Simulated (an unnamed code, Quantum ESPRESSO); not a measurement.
# Complex bands of TiO2, fluorite type, lattice constant set to 4.733 Å, part 2 of 4

How good a tunnel barrier is TiO2, fluorite type, lattice constant set to 4.733 Å?

Quantum ESPRESSO 7.5; plane-wave DFT, LDA, GBRV ultrasoft pseudopotentials; cross-check by the unnamed code with PAW datasets.

So far. Step 2 (SCF with pw.x): The run needed 26 iterations to bring the estimated error under 1e-09 Ry.

The structure was built from a prototype and need not be the compound's stable phase.

## 3. Complex bands with pwcond.x

Level of this step: complex band structure by pwcond; plane-wave DFT, LDA, GBRV ultrasoft pseudopotentials (Quantum ESPRESSO).

ikind = 0 solves one period of the crystal for all kz, real and complex, at each energy and k across. ewind and epsproj trim the two-dimensional plane-wave basis; nz1 sets the subslabs.

The input, cbs.in:

```
&inputcond
  outdir = './out'
  prefixl = 'scf'
  band_file = 'cbs'
  ikind = 0
  ewind = 4.0
  epsproj = 1e-05
  nz1 = 7
  energy0 = 6.9
  denergy = -0.23
/
4
  0.00000000 0.00000000 1.00000000
  0.50000000 0.00000000 1.00000000
  0.50000000 0.50000000 1.00000000
  0.25000000 0.00000000 1.00000000
40
```

Run with:

```console
$ OMP_NUM_THREADS=1 mpirun -n 2 pwcond.x -in cbs.in > cbs.out
```

Output:

```text
[banner, memory and clock lines left out]
Program PWCOND v.7.5 starts

          URL

     ./out/scf.save/

     IMPORTANT: XC functional enforced from input :
     Exchange-correlation= PZ
                           (   1   1   0   0   0   0   0)
     Any further DFT definition will be discarded
     Please, verify this is what you really want

     Check: negative core charge=   -0.000008

     negative rho (up, down):  2.886E-03 0.000E+00
     Reading collected, re-writing distributed wavefunctions

===== INPUT FILE containing the left lead =====

     GEOMETRY:

     lattice parameter (alat)  =       6.3244  a.u.
     the volume                =     357.7471 (a.u.)^3
     the cross section         =      39.9982 (a.u.)^2
     l of the unit cell        =       1.4142 (alat)
     number of atoms/cell      =            6
     number of atomic types    =            2

     crystal axes: (cart. coord. in units of alat)
               a(1) = (  1.0000  0.0000  0.0000 )
               a(2) = (  0.0000  1.0000  0.0000 )
               a(3) = (  0.0000  0.0000  1.4142 )

   Cartesian axes

     site n.     atom                  positions (alat units)
          1        Ti     tau(  1)=(  0.0000  0.0000  1.4142  )
          2        O      tau(  2)=(  0.5000  0.0000  0.3536  )
          3        O      tau(  3)=(  0.0000  0.5000  0.3536  )
          4        Ti     tau(  4)=(  0.5000  0.5000  0.7071  )
          5        O      tau(  5)=(  0.5000  0.0000  1.0607  )
          6        O      tau(  6)=(  0.0000  0.5000  1.0607  )

     nr1s                      =           25
     nr2s                      =           25
     nr3s                      =           40
     nr1sx                     =           25
     nr2sx                     =           25
     nr3sx                     =           40
     nr1                       =           30
     nr2                       =           30
     nr3                       =           45
     nr1x                      =           30
     nr2x                      =           30
     nr3x                      =           45

 _______________________________
  Radii of nonlocal spheres:

     type       ibeta     ang. mom.          radius (alat units)
       Ti         1         0                    0.2892
       Ti         2         0                    0.2892
       Ti         3         1                    0.2892
       Ti         4         1                    0.2892
       Ti         5         2                    0.2892
       Ti         6         2                    0.2892
       O          1         0                    0.1981
       O          2         0                    0.1981
       O          3         1                    0.1981
       O          4         1                    0.1981
       O          5         2                    0.1981
----- General information -----

----- Complex band structure calculation -----

     nrx                       =           25
     nry                       =           25
     nz1                       =            7

     energy0               =         6.9E+00
     denergy               =        -2.3E-01
     nenergy               =         40
     ecut2d                =         4.0E+01
     ewind                 =         4.0E+00
     epsproj               =         1.0E-05

     number of k_|| points=    4
                       cryst. coord.
        k(    1) = (   0.0000000   0.0000000), wk =   0.2500000
        k(    2) = (   0.5000000   0.0000000), wk =   0.2500000
        k(    3) = (   0.5000000   0.5000000), wk =   0.2500000
        k(    4) = (   0.2500000   0.0000000), wk =   0.2500000
----- Information about left lead -----

     nocros                   =           18
     noins                    =           70
     norb                     =          106
     norbf                    =          106
     nrz                      =           40

      iorb      type   ibeta   ang. mom.   m       position (alat)
        1        1       1        0        1   taunew(   1)=(  0.0000  0.0000  0.0000)
        2        1       2        0        1   taunew(   2)=(  0.0000  0.0000  0.0000)
        3        1       3        1        1   taunew(   3)=(  0.0000  0.0000  0.0000)
        4        1       3        1        2   taunew(   4)=(  0.0000  0.0000  0.0000)
        5        1       3        1        3   taunew(   5)=(  0.0000  0.0000  0.0000)
        6        1       4        1        1   taunew(   6)=(  0.0000  0.0000  0.0000)
        7        1       4        1        2   taunew(   7)=(  0.0000  0.0000  0.0000)
        8        1       4        1        3   taunew(   8)=(  0.0000  0.0000  0.0000)
        9        1       5        2        1   taunew(   9)=(  0.0000  0.0000  0.0000)
       10        1       5        2        2   taunew(  10)=(  0.0000  0.0000  0.0000)
       11        1       5        2        3   taunew(  11)=(  0.0000  0.0000  0.0000)
       12        1       5        2        4   taunew(  12)=(  0.0000  0.0000  0.0000)
       13        1       5        2        5   taunew(  13)=(  0.0000  0.0000  0.0000)
       14        1       6        2        1   taunew(  14)=(  0.0000  0.0000  0.0000)
       15        1       6        2        2   taunew(  15)=(  0.0000  0.0000  0.0000)
       16        1       6        2        3   taunew(  16)=(  0.0000  0.0000  0.0000)
       17        1       6        2        4   taunew(  17)=(  0.0000  0.0000  0.0000)
       18        1       6        2        5   taunew(  18)=(  0.0000  0.0000  0.0000)
       19        2       1        0        1   taunew(  19)=(  0.5000  0.0000  0.3536)
       20        2       2        0        1   taunew(  20)=(  0.5000  0.0000  0.3536)
       21        2       3        1        1   taunew(  21)=(  0.5000  0.0000  0.3536)
       22        2       3        1        2   taunew(  22)=(  0.5000  0.0000  0.3536)
       23        2       3        1        3   taunew(  23)=(  0.5000  0.0000  0.3536)
       24        2       4        1        1   taunew(  24)=(  0.5000  0.0000  0.3536)
       25        2       4        1        2   taunew(  25)=(  0.5000  0.0000  0.3536)
       26        2       4        1        3   taunew(  26)=(  0.5000  0.0000  0.3536)
       27        2       5        2        1   taunew(  27)=(  0.5000  0.0000  0.3536)
       28        2       5        2        2   taunew(  28)=(  0.5000  0.0000  0.3536)
       29        2       5        2        3   taunew(  29)=(  0.5000  0.0000  0.3536)
       30        2       5        2        4   taunew(  30)=(  0.5000  0.0000  0.3536)
       31        2       5        2        5   taunew(  31)=(  0.5000  0.0000  0.3536)
[...]
34        2       3        1        1   taunew(  34)=(  0.0000  0.5000  0.3536)
       35        2       3        1        2   taunew(  35)=(  0.0000  0.5000  0.3536)
       36        2       3        1        3   taunew(  36)=(  0.0000  0.5000  0.3536)
       37        2       4        1        1   taunew(  37)=(  0.0000  0.5000  0.3536)
       38        2       4        1        2   taunew(  38)=(  0.0000  0.5000  0.3536)
       39        2       4        1        3   taunew(  39)=(  0.0000  0.5000  0.3536)
       40        2       5        2        1   taunew(  40)=(  0.0000  0.5000  0.3536)
       41        2       5        2        2   taunew(  41)=(  0.0000  0.5000  0.3536)
       42        2       5        2        3   taunew(  42)=(  0.0000  0.5000  0.3536)
       43        2       5        2        4   taunew(  43)=(  0.0000  0.5000  0.3536)
       44        2       5        2        5   taunew(  44)=(  0.0000  0.5000  0.3536)
       45        1       1        0        1   taunew(  45)=(  0.5000  0.5000  0.7071)
       46        1       2        0        1   taunew(  46)=(  0.5000  0.5000  0.7071)
       47        1       3        1        1   taunew(  47)=(  0.5000  0.5000  0.7071)
       48        1       3        1        2   taunew(  48)=(  0.5000  0.5000  0.7071)
       49        1       3        1        3   taunew(  49)=(  0.5000  0.5000  0.7071)
       50        1       4        1        1   taunew(  50)=(  0.5000  0.5000  0.7071)
       51        1       4        1        2   taunew(  51)=(  0.5000  0.5000  0.7071)
       52        1       4        1        3   taunew(  52)=(  0.5000  0.5000  0.7071)
       53        1       5        2        1   taunew(  53)=(  0.5000  0.5000  0.7071)
       54        1       5        2        2   taunew(  54)=(  0.5000  0.5000  0.7071)
       55        1       5        2        3   taunew(  55)=(  0.5000  0.5000  0.7071)
       56        1       5        2        4   taunew(  56)=(  0.5000  0.5000  0.7071)
       57        1       5        2        5   taunew(  57)=(  0.5000  0.5000  0.7071)
       58        1       6        2        1   taunew(  58)=(  0.5000  0.5000  0.7071)
       59        1       6        2        2   taunew(  59)=(  0.5000  0.5000  0.7071)
       60        1       6        2        3   taunew(  60)=(  0.5000  0.5000  0.7071)
       61        1       6        2        4   taunew(  61)=(  0.5000  0.5000  0.7071)
       62        1       6        2        5   taunew(  62)=(  0.5000  0.5000  0.7071)
       63        2       1        0        1   taunew(  63)=(  0.5000  0.0000  1.0607)
       64        2       2        0        1   taunew(  64)=(  0.5000  0.0000  1.0607)
       65        2       3        1        1   taunew(  65)=(  0.5000  0.0000  1.0607)
       66        2       3        1        2   taunew(  66)=(  0.5000  0.0000  1.0607)
       67        2       3        1        3   taunew(  67)=(  0.5000  0.0000  1.0607)
       68        2       4        1        1   taunew(  68)=(  0.5000  0.0000  1.0607)
       69        2       4        1        2   taunew(  69)=(  0.5000  0.0000  1.0607)
       70        2       4        1        3   taunew(  70)=(  0.5000  0.0000  1.0607)
       71        2       5        2        1   taunew(  71)=(  0.5000  0.0000  1.0607)
       72        2       5        2        2   taunew(  72)=(  0.5000  0.0000  1.0607)
       73        2       5        2        3   taunew(  73)=(  0.5000  0.0000  1.0607)
       74        2       5        2        4   taunew(  74)=(  0.5000  0.0000  1.0607)
       75        2       5        2        5   taunew(  75)=(  0.5000  0.0000  1.0607)
       76        2       1        0        1   taunew(  76)=(  0.0000  0.5000  1.0607)
       77        2       2        0        1   taunew(  77)=(  0.0000  0.5000  1.0607)
       78        2       3        1        1   taunew(  78)=(  0.0000  0.5000  1.0607)
       79        2       3        1        2   taunew(  79)=(  0.0000  0.5000  1.0607)
       80        2       3        1        3   taunew(  80)=(  0.0000  0.5000  1.0607)
       81        2       4        1        1   taunew(  81)=(  0.0000  0.5000  1.0607)
       82        2       4        1        2   taunew(  82)=(  0.0000  0.5000  1.0607)
       83        2       4        1        3   taunew(  83)=(  0.0000  0.5000  1.0607)
       84        2       5        2        1   taunew(  84)=(  0.0000  0.5000  1.0607)
       85        2       5        2        2   taunew(  85)=(  0.0000  0.5000  1.0607)
       86        2       5        2        3   taunew(  86)=(  0.0000  0.5000  1.0607)
       87        2       5        2        4   taunew(  87)=(  0.0000  0.5000  1.0607)
       88        2       5        2        5   taunew(  88)=(  0.0000  0.5000  1.0607)
       89        1       1        0        1   taunew(  89)=(  0.0000  0.0000  1.4142)
       90        1       2        0        1   taunew(  90)=(  0.0000  0.0000  1.4142)
       91        1       3        1        1   taunew(  91)=(  0.0000  0.0000  1.4142)
       92        1       3        1        2   taunew(  92)=(  0.0000  0.0000  1.4142)
       93        1       3        1        3   taunew(  93)=(  0.0000  0.0000  1.4142)
       94        1       4        1        1   taunew(  94)=(  0.0000  0.0000  1.4142)
       95        1       4        1        2   taunew(  95)=(  0.0000  0.0000  1.4142)
       96        1       4        1        3   taunew(  96)=(  0.0000  0.0000  1.4142)
       97        1       5        2        1   taunew(  97)=(  0.0000  0.0000  1.4142)
       98        1       5        2        2   taunew(  98)=(  0.0000  0.0000  1.4142)
       99        1       5        2        3   taunew(  99)=(  0.0000  0.0000  1.4142)
      100        1       5        2        4   taunew( 100)=(  0.0000  0.0000  1.4142)
      101        1       5        2        5   taunew( 101)=(  0.0000  0.0000  1.4142)
      102        1       6        2        1   taunew( 102)=(  0.0000  0.0000  1.4142)
      103        1       6        2        2   taunew( 103)=(  0.0000  0.0000  1.4142)
      104        1       6        2        3   taunew( 104)=(  0.0000  0.0000  1.4142)
      105        1       6        2        4   taunew( 105)=(  0.0000  0.0000  1.4142)
      106        1       6        2        5   taunew( 106)=(  0.0000  0.0000  1.4142)
 ngper, shell number =          129          21
 ngper, n2d =          129         107
---  E-Ef =    6.9000000  k =    0.0000000   0.0000000
---  ie =          1  ik =          1
 Nchannels of the left tip =            0
 Right moving states:
   k1(2pi/a)   k2(2pi/a)   E-Ef (eV)
 Left moving states:
   k1(2pi/a)   k2(2pi/a)   E-Ef (eV)

---  E-Ef =    6.6700000  k =    0.0000000   0.0000000
---  ie =          2  ik =          1
 Nchannels of the left tip =            0
 Right moving states:
   k1(2pi/a)   k2(2pi/a)   E-Ef (eV)
 Left moving states:
   k1(2pi/a)   k2(2pi/a)   E-Ef (eV)
[... further energies and points left out ...]
---  E-Ef =   -1.8400000  k =    0.2500000   0.0000000
---  ie =         39  ik =          4
 Nchannels of the left tip =            2
 Right moving states:
   k1(2pi/a)   k2(2pi/a)   E-Ef (eV)
  -0.2120112  -0.0000000  -1.8400000
  -0.2891948  -0.0000000  -1.8400000
 Left moving states:
   k1(2pi/a)   k2(2pi/a)   E-Ef (eV)
   0.2120112  -0.0000000  -1.8400000
   0.2891948   0.0000000  -1.8400000

---  E-Ef =   -2.0700000  k =    0.2500000   0.0000000
---  ie =         40  ik =          4
 Nchannels of the left tip =            5
 Right moving states:
   k1(2pi/a)   k2(2pi/a)   E-Ef (eV)
  -0.2470839  -0.0000000  -2.0700000
   0.2578218  -0.0000000  -2.0700000
  -0.3177600  -0.0000000  -2.0700000
   0.3833193   0.0000000  -2.0700000
   0.3848308  -0.0000000  -2.0700000
 Left moving states:
   k1(2pi/a)   k2(2pi/a)   E-Ef (eV)
   0.2470840  -0.0000000  -2.0700000
  -0.2578218  -0.0000000  -2.0700000
   0.3177600   0.0000000  -2.0700000
  -0.3833193  -0.0000000  -2.0700000
  -0.3848308  -0.0000000  -2.0700000

Note: The following floating-point exceptions are signalling: IEEE_UNDERFLOW_FLAG
Note: The following floating-point exceptions are signalling: IEEE_UNDERFLOW_FLAG
```

Read from the output:

```
peak of the smallest κ at the zone centre : 0.154 Å⁻¹
energy of the peak at the zone centre     : 0.46 eV
peak of the smallest κ at (1/2, 0)        : 0.403 Å⁻¹
peak of the smallest κ at (1/2, 1/2)      : 0.483 Å⁻¹
peak of the smallest κ at (1/4, 0)        : 0.234 Å⁻¹
```

K across = (0, 0) in the cell's reciprocal vectors; values within 0.0025 1/Å of each other count once, columns are sorted by size at each energy, a dash where no further value was kept. Im kz of the slowest decaying states against energy, zero at the highest filled level of the SCF mesh:

| energy (eV) | decay 1 (Å⁻¹) | decay 2 (Å⁻¹) | decay 3 (Å⁻¹) |
| --- | --- | --- | --- |
| -2.07 | 0.83 | 1.06 | 1.28 |
| -1.84 | 0.783 | 1.04 | 1.25 |
| -1.38 | 0.652 | 0.993 | 1.21 |
| -1.15 | 0.54 | 0.97 | 1.19 |
| -0.92 | 0.131 | 0.945 | 1.15 |
| -0.46 | 0.136 | 0.477 | 0.89 |
| -0.23 | 0.158 | 0.53 | 0.86 |
| 0.00 | 0.005 | 0.17 | 0.567 |
| 0.46 | 0.154 | 0.168 | 0.615 |
| 0.69 | 0.149 | 0.182 | 0.569 |
| 0.92 | 0.102 | 0.202 | 0.359 |
| 1.38 | 0.226 | 0.505 | 0.655 |
| 1.61 | 0.231 | 0.378 | 0.657 |
| 1.84 | 0.231 | 0.656 | 0.787 |
| 2.30 | 0.215 | 0.342 | 0.559 |
| 2.53 | 0.198 | 0.437 | 0.636 |
| 2.99 | 0.122 | 0.549 | 0.605 |
| 3.22 | 0.583 | 0.602 | 0.845 |
| 3.45 | 0.555 | 0.584 | 0.612 |
| 3.91 | 0.468 | 0.555 | 0.65 |
| 4.14 | 0.391 | 0.542 | 0.663 |
| 4.37 | 0.193 | 0.529 | 0.673 |
| 4.83 | 0.505 | 0.588 | 0.684 |
| 5.06 | 0.492 | 0.661 | 0.687 |
| 5.29 | 0.479 | 0.688 | 0.714 |
| 5.75 | 0.072 | 0.129 | 0.448 |
| 5.98 | 0.225 | 0.431 | 0.444 |
| 6.21 | 0.3 | 0.411 | 0.642 |
| 6.67 | 0.363 | 0.393 | 0.663 |
| 6.90 | 0.332 | 0.425 | 0.655 |

K across = (0, 0) in the cell's reciprocal vectors. Re kz of states that move upwards against energy, zero at the highest filled level of the SCF mesh:

| energy (eV) | channel 1 (Å⁻¹) | channel 2 (Å⁻¹) | channel 3 (Å⁻¹) | channel 4 (Å⁻¹) |
| --- | --- | --- | --- | --- |
| -2.07 | -0.433 | -0.276 | 0.170 | 0.170 |
| -1.61 | -0.366 | -0.202 | 0.400 | 0.400 |
| -1.15 | -0.296 | -0.110 | 0.648 | 0.648 |
| -0.69 | -0.219 | - | - | - |
| -0.23 | -0.120 | - | - | - |
| 0.00 | - | - | - | - |
| 0.23 | - | - | - | - |
| 0.69 | - | - | - | - |
| 1.15 | 0.0955 | 0.307 | - | - |
| 1.61 | -0.472 | 0.306 | - | - |
| 2.07 | - | - | - | - |
| 2.53 | - | - | - | - |
| 2.76 | - | - | - | - |
| 3.22 | 0.0517 | - | - | - |
| 3.68 | 0.229 | - | - | - |
| 4.14 | 0.359 | - | - | - |
| 4.60 | 0.499 | 0.633 | 0.633 | - |
| 5.06 | -0.654 | -0.442 | -0.442 | - |
| 5.52 | -0.379 | -0.220 | -0.220 | - |
| 5.98 | - | - | - | - |
| 6.44 | - | - | - | - |
| 6.90 | - | - | - | - |

K across = (1/2, 0) in the cell's reciprocal vectors; values within 0.0025 1/Å of each other count once, columns are sorted by size at each energy, a dash where no further value was kept. The Im kz of the slowest decaying states by energy, zero at the highest filled level of the SCF mesh:

| energy (eV) | decay 1 (Å⁻¹) | decay 2 (Å⁻¹) | decay 3 (Å⁻¹) |
| --- | --- | --- | --- |
| -2.07 | 0.296 | 0.383 | 0.386 |
| -1.61 | 0.365 | 0.485 | 1.22 |
| -1.15 | 0.119 | 0.401 | 0.55 |
| -0.69 | 0.295 | 0.416 | 0.592 |
| -0.46 | 0.347 | 0.416 | 0.605 |
| 0.00 | 0.403 | 0.428 | 0.617 |
| 0.46 | 0.368 | 0.49 | 0.61 |
| 0.92 | 0.298 | 0.505 | 0.608 |
| 1.38 | 0.127 | 0.319 | 0.391 |
| 1.84 | 0.461 | 0.718 | 1.83 |
| 2.30 | 0.108 | 0.474 | 0.768 |
| 2.53 | 0.241 | 0.457 | 0.787 |
| 2.99 | 0.357 | 0.362 | - |
| 3.45 | 0.415 | 0.574 | 0.837 |
| 3.91 | 0.437 | 0.656 | 0.849 |
| 4.37 | 0.418 | 0.703 | 0.855 |
| 4.83 | 0.301 | 0.732 | - |
| 5.29 | 0.061 | 0.064 | 0.114 |
| 5.52 | 0.252 | 0.432 | 0.761 |
| 5.98 | 0.412 | 0.693 | 0.776 |
| 6.44 | 0.503 | 0.795 | 0.829 |
| 6.90 | 0.553 | 0.815 | 0.825 |

K across = (1/2, 1/2) in the cell's reciprocal vectors; values within 0.0025 1/Å of each other count once, columns are sorted by size at each energy, a dash where no further value was kept. The Im kz of the slowest decaying states by energy, zero at the highest filled level of the SCF mesh:

```csv
energy (eV),decay 1 (Å⁻¹),decay 2 (Å⁻¹),decay 3 (Å⁻¹)
-2.07,0.085,0.198,0.546
-1.61,0.403,0.484,0.559
-1.15,0.507,0.531,0.564
-0.69,0.427,0.433,0.561
-0.46,0.324,0.337,0.556
0.00,0.538,0.793,1.23
0.46,0.46,0.469,0.506
0.92,0.454,0.582,0.587
1.38,0.358,0.361,0.646
1.84,0.069,0.089,0.681
2.30,0.133,0.148,0.693
2.53,0.326,0.331,0.692
2.99,0.493,0.496,0.675
3.45,0.595,0.63,0.954
3.91,0.533,0.674,-
4.37,0.195,0.216,0.742
4.83,0.302,0.45,0.458
5.29,0.401,0.654,0.659
5.52,0.434,0.716,0.72
5.98,0.481,0.808,0.811
6.44,0.514,0.876,0.879
6.90,0.537,0.921,0.931
```

K across = (1/4, 0) in the cell's reciprocal vectors; values within 0.0025 1/Å of each other count once, columns are sorted by size at each energy, a dash where no further value was kept. Im kz of the slowest decaying states against energy, zero at the highest filled level of the SCF mesh:

```csv
energy (eV),decay 1 (Å⁻¹),decay 2 (Å⁻¹),decay 3 (Å⁻¹)
-2.07,0.44,0.704,1.53
-1.84,0.128,0.38,0.784
-1.61,0.261,0.511,0.816
-1.38,0.327,0.575,0.833
-1.15,0.37,0.616,0.843
-0.92,0.013,0.399,0.643
-0.69,0.123,0.419,0.663
-0.46,0.026,0.167,0.431
-0.23,0.136,0.197,0.437
0.00,0.185,0.217,0.436
0.46,0.234,0.244,0.415
0.69,0.229,0.263,0.391
0.92,0.211,0.275,0.355
1.15,0.169,0.282,0.298
1.38,0.192,0.279,0.635
1.61,0.259,0.609,0.62
1.84,0.156,0.542,0.57
2.07,0.151,0.239,0.273
2.30,0.292,0.387,0.44
2.53,0.356,0.367,0.488
2.76,0.33,0.416,0.517
2.99,0.3,0.451,0.533
3.22,0.257,0.474,0.487
3.45,0.244,0.486,0.641
3.68,0.249,0.411,0.486
3.91,0.079,0.472,0.56
4.14,0.434,0.634,0.691
4.37,0.346,0.686,0.762
4.83,0.688,0.758,0.783
5.06,0.689,0.785,0.789
5.29,0.69,0.792,0.808
5.52,0.022,0.259,0.689
5.75,0.295,0.38,0.685
5.98,0.39,0.475,0.676
6.21,0.451,0.562,0.656
6.44,0.495,0.619,0.653
6.67,0.529,0.573,0.748
6.90,0.533,0.556,0.768
```

(Part 2 of 4 ends here.)

[Logs are printed without paths, hosts, clocks, repeated set-up lines and the standing remarks that a program may print on its own settings, such as how far it seeks lower states.]

[Hosts, paths, dates, database ids (printed as entryN), source tags and the programs' standing remarks are cut or masked in the printed files.]

[Maps of the electrostatic potential energy from the unnamed code leave out the sawtooth potential of an applied field or a dipole correction, so their vacuum need not be flat; planar profiles and work functions include it.]
